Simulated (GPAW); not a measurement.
# 1T-MgBr2 monolayer: work function by functional and basis, part 2 of 2

Wanted: work functions and dipole of 1T-MgBr2 monolayer, with the cost of each level. Where a layer proves gapped, the work function hangs on where the smearing puts the Fermi level, and the band edges take its place.

GPAW 26.7.0; GPAW, PAW setups; layer in a repeated cell with vacuum, relaxation of atoms and in-plane cell (the session's first sound run).

So far, upper work function (eV): step 3 (plane waves, PBE) 4.95; step 5 (LDA) 5.21; step 6 (RPBE) 4.85; step 7 (GPAW, PAW setups) 5.03; step 8 (revPBE) 4.84.

### 9. Real-space grid: mode = "fd"

Level of this step: GPAW, PAW setups; slab in vacuum (GPAW).

A real-space grid is a second complete basis, so it checks the plane-wave result.

The input, run.py:

```python
import json
import numpy as np
from ase import Atoms
from gpaw import GPAW

slab = Atoms(
    ['Br', 'Mg', 'Br'],
    positions=[
        [1.93905, 1.11951, 7.00000],
        [0.00000, -0.00000, 8.50980],
        [-0.00000, 2.23902, 10.01960]],
    cell=[[3.8781, 0.0, 0.0], [-1.93905, 3.35854, 0.0], [0.0, 0.0, 17.0196]],
    pbc=[True, True, False])

slab.calc = GPAW(mode='fd', h=0.18, xc='PBE', kpts={'size': (9, 9, 1), 'gamma': True},
                 occupations={'name': 'fermi-dirac', 'width': 0.05}, nbands='200%',
                 convergence={'density': 1e-05}, maxiter=200,
                 poissonsolver={'dipolelayer': 'xy'},
                 symmetry={'tolerance': 1e-3}, txt='slab.txt')
result = {}
energy = slab.get_potential_energy()
fermi = slab.calc.get_fermi_level()
v = slab.calc.get_electrostatic_potential().mean((0, 1)) - fermi
n = slab.calc.get_pseudo_density().mean((0, 1))
L = slab.cell[2, 2]
z = np.arange(len(v)) * L / len(v)
low, high = slab.positions[:, 2].min(), slab.positions[:, 2].max()
below, above = np.interp([low - 4.8, high + 4.8], z, v)
slopes = [np.interp(x, z, np.gradient(v, z)) for x in (low - 4.8, high + 4.8)]
eps = np.array([[slab.calc.get_eigenvalues(k, s) for k in range(len(slab.calc.get_ibz_k_points()))]
                for s in range(slab.calc.get_number_of_spins())]) - fermi
top, bottom = eps[eps < 0].max(), eps[eps > 0].min()
dipole = slab.get_dipole_moment()[2]
print(f'energy {energy:.4f} eV, Fermi level {fermi:.4f} eV, dipole {dipole:.5f} e A')
print(f'potential 4.8 A off the faces, from the Fermi level: lower {below:.4f} eV, upper {above:.4f} eV')
print(f'slope of the potential there: lower {slopes[0]:.5f}, upper {slopes[1]:.5f} eV/A')
print(f'nearest levels on the mesh: {top:.4f} and {bottom:.4f} eV')
print('magnetic moment', round(slab.get_magnetic_moment(), 3))
result.update(energy=energy, fermi=fermi, dipole=dipole, below=below, above=above, slopes=slopes, edges=[top, bottom],
              z=z.tolist(), v=v.tolist(), n=n.tolist(), positions=slab.positions.tolist(),
              forces=slab.get_forces(apply_constraint=False).tolist(), moments=slab.get_magnetic_moments().tolist())
json.dump(result, open('result.json', 'w'))
```

Started as:

```
$ OMP_NUM_THREADS=1 OPENBLAS_NUM_THREADS=1 python run.py
```

What it wrote:

```text
energy -9.3955 eV, Fermi level -4.8998 eV, dipole 0.00000 e A
potential 4.8 A off the faces, from the Fermi level: lower 4.8998 eV, upper 4.8998 eV
slope of the potential there: lower -0.00003, upper 0.00003 eV/A
nearest levels on the mesh: -2.5165 and 2.2604 eV
magnetic moment 0.0
```

Elapsed: 66 s, on 1 thread of Arm Neoverse V2, shared host; peak memory 0.47 GiB.

Numbers from this step:

```yaml
dipole_along_the_normal: 1.05e-7 e·Å
levels_nearest_the_fermi_level_on_the_mesh: -2.516, 2.260 eV from the Fermi level
upper_work_function: 4.900 eV
lower_work_function: 4.900 eV
upper_ionisation_energy: 7.416 eV
```

Table of electrostatic potential energy of an electron (without an applied field's), less the Fermi level, planar mean by z:

| z (Å) | electrostatic potential energy of an electron (without an applied field's), less the Fermi level, planar mean (eV) |
| --- | --- |
| 0.0 | 4.90 |
| 0.5 | 4.90 |
| 1.0 | 4.90 |
| 1.5 | 4.90 |
| 2.0 | 4.90 |
| 2.5 | 4.90 |
| 3.0 | 4.90 |
| 3.5 | 4.90 |
| 4.0 | 4.90 |
| 4.5 | 4.88 |
| 5.0 | 4.83 |
| 5.5 | 4.54 |
| 6.0 | 3.08 |
| 6.5 | -3.18 |
| 7.0 | -12.1 |
| 7.5 | -5.49 |
| 8.0 | -3.29 |
| 8.5 | -6.30 |
| 9.0 | -3.40 |
| 9.5 | -5.18 |
| 10.0 | -12.1 |
| 10.5 | -3.60 |
| 11.0 | 2.97 |
| 11.5 | 4.51 |
| 12.0 | 4.82 |
| 12.5 | 4.88 |
| 13.0 | 4.90 |
| 13.5 | 4.90 |
| 14.0 | 4.90 |
| 14.5 | 4.90 |
| 15.0 | 4.90 |
| 15.5 | 4.90 |
| 16.0 | 4.90 |
| 16.5 | 4.90 |

The highest filled level lies 2.52 eV under the Fermi level, so the ionisation energy from the upper face is 4.900 + 2.52 = 7.416 eV, against 7.416 eV in the base run.

### 10. Atomic orbitals: mode = "lcao"

Atom-centred orbitals end a few angstrom from the surface, which tests how much the density's tail matters.

run.py, as its differences from that of step 9:

```diff
@@ -14,4 +14,4 @@
 
-slab.calc = GPAW(mode='fd', h=0.18, xc='PBE', kpts={'size': (9, 9, 1), 'gamma': True},
-                 occupations={'name': 'fermi-dirac', 'width': 0.05}, nbands='200%',
+slab.calc = GPAW(mode='lcao', basis='dzp', h=0.18, xc='PBE', kpts={'size': (9, 9, 1), 'gamma': True},
+                 occupations={'name': 'fermi-dirac', 'width': 0.05}, nbands='120%',
                  convergence={'density': 1e-05}, maxiter=200,
```

What it wrote:

```text
energy -8.5679 eV, Fermi level -4.2182 eV, dipole 0.00000 e A
potential 4.8 A off the faces, from the Fermi level: lower 4.2182 eV, upper 4.2182 eV
slope of the potential there: lower -0.00000, upper 0.00000 eV/A
nearest levels on the mesh: -3.3957 and 1.6104 eV
magnetic moment 0.0
```

Run time: 22 s. Hardware: 1 thread; peak memory 0.26 GiB.

Numbers from this step:

* dipole along the normal: 1.11e-7 e·Å
* levels nearest the Fermi level on the mesh: -3.396, 1.610 eV from the Fermi level
* upper work function: 4.218 eV
* lower work function: 4.218 eV
* upper ionisation energy: 7.614 eV

Electrostatic potential energy of an electron (without an applied field's), less the Fermi level, planar mean against z:

| z (Å) | electrostatic potential energy of an electron (without an applied field's), less the Fermi level, planar mean (eV) |
| --- | --- |
| 0 | 4.22 |
| 1 | 4.22 |
| 2 | 4.22 |
| 3 | 4.22 |
| 4 | 4.22 |
| 5 | 4.18 |
| 6 | 2.45 |
| 7 | -13.0 |
| 8 | -4.55 |
| 9 | -4.66 |
| 10 | -13.0 |
| 11 | 2.34 |
| 12 | 4.18 |
| 13 | 4.22 |
| 14 | 4.22 |
| 15 | 4.22 |
| 16 | 4.22 |

The highest filled level lies 3.40 eV under the Fermi level, so the ionisation energy from the upper face is 4.218 + 3.40 = 7.614 eV, against 7.416 eV in the base run.

### 11. Cost and result by level

Times are for 1 thread of Arm Neoverse V2, shared host. Results by setting:

| no. | run | upper ionisation energy (eV) | time | memory (GiB) |
| --- | --- | --- | --- | --- |
| 1 | pw | 7.416 | 21 s | 0.18 |
| 2 | vdW DF2 | 7.734 | 31 s | 0.32 |
| 3 | LDA | 7.616 | 21 s | 0.18 |
| 4 | RPBE | 7.354 | 22 s | 0.18 |
| 5 | optPBE vdW | 7.623 | 31 s | 0.32 |
| 6 | revPBE | 7.345 | 22 s | 0.19 |
| 7 | fd | 7.416 | 66 s | 0.47 |
| 8 | lcao | 7.614 | 22 s | 0.26 |

### 12. Side by side

Results and costs are gathered.

This step: comparison of work functions, dipole and cost (GPAW 26.7.0).

Ladder, by row:

| step | code | work function, upper (eV) | work function, lower (eV) | dipole (e Å) | wall time (s) | peak memory (GiB) | threads |
| --- | --- | --- | --- | --- | --- | --- | --- |
| pw | GPAW | 4.946 | 4.946 | -2.54e-5 | 21.38 | 0.18 | 1 |
| vdW-DF2 | GPAW | 5.102 | 5.102 | -2.54e-5 | 30.92 | 0.32 | 1 |
| LDA | GPAW | 5.207 | 5.207 | -2.57e-5 | 20.72 | 0.18 | 1 |
| RPBE | GPAW | 4.849 | 4.849 | -2.53e-5 | 22.42 | 0.18 | 1 |
| optPBE-vdW | GPAW | 5.029 | 5.029 | -2.54e-5 | 30.96 | 0.32 | 1 |
| revPBE | GPAW | 4.844 | 4.844 | -2.54e-5 | 21.7 | 0.19 | 1 |
| fd | GPAW | 4.9 | 4.9 | 1.05e-7 | 66.5 | 0.47 | 1 |
| lcao | GPAW | 4.218 | 4.218 | 1.11e-7 | 22.05 | 0.26 | 1 |

### 13. A changed run

One more run, with changed settings.

This step: GPAW, PAW setups; slab in vacuum (GPAW 26.7.0).

run.py, as its differences from that of step 10:

```diff
@@ -3,3 +3,3 @@
 from ase import Atoms
-from gpaw import GPAW
+from gpaw import GPAW, PW
 
@@ -14,5 +14,5 @@
 
-slab.calc = GPAW(mode='lcao', basis='dzp', h=0.18, xc='PBE', kpts={'size': (9, 9, 1), 'gamma': True},
-                 occupations={'name': 'fermi-dirac', 'width': 0.05}, nbands='120%',
-                 convergence={'density': 1e-05}, maxiter=200,
+slab.calc = GPAW(mode=PW(400), xc='PBE', kpts={'size': (9, 9, 1), 'gamma': True},
+                 occupations={'name': 'fermi-dirac', 'width': 0.05}, nbands='80%',
+                 convergence={'density': 1e-05}, maxiter=75,
                  poissonsolver={'dipolelayer': 'xy'},
```

What it wrote:

```text
ValueError: Too few bands!  Electrons: 24.0, bands: 80%
```

Run time: 0.76 s. Hardware: 1 thread; peak memory 0.1 GiB.

The program refused the input before any cycle.

The program's message: “ValueError: Too few bands! Electrons: 24.0, bands: 80%”

The change that led to it: nbands = "80 % of the filled bands".

### 14. Summary of results

| Item | Value |
| --- | --- |
| work function, both faces (Fermi level placed in the gap by the smearing) | 4.95 eV |
| ionisation energy from the upper face (highest filled level on the mesh) | 7.42 eV |
| electron affinity from the upper face (lowest empty Kohn-Sham level on the mesh) | 2.64 eV |
| dipole along the normal | -2.5e-5 e Å, near the numerical noise |

In words: With plane waves and PBE the ionisation energy from the upper face is 7.42 eV and the Kohn-Sham electron affinity 2.64 eV. The levels nearest the Fermi level on the mesh lie 4.78 eV apart, so the slab is gapped there: the smearing puts the Fermi level inside the gap, and from either face the ionisation energy is the work function plus 2.5 eV. Both are Kohn-Sham levels on the mesh, and semilocal gaps are too small, so the affinity tends to come out too large and the ionisation energy too small. Work functions of a gapped slab move with the place of the Fermi level in the gap; over the runs without a planted fault the highest filled level on the mesh lies 7.35 (revPBE) to 7.73 eV (vdW-DF2) under the upper vacuum level. The layer's cell and atoms come from the relaxation; spin-orbit coupling and temperature are left out.

[Logs are printed without paths, hosts, clocks, repeated set-up lines and the standing remarks that a program may print on its own settings, such as how far it seeks lower states.]

[Hosts, paths, dates, database ids (printed as entryN), source tags and the programs' standing remarks are cut or masked in the printed files.]
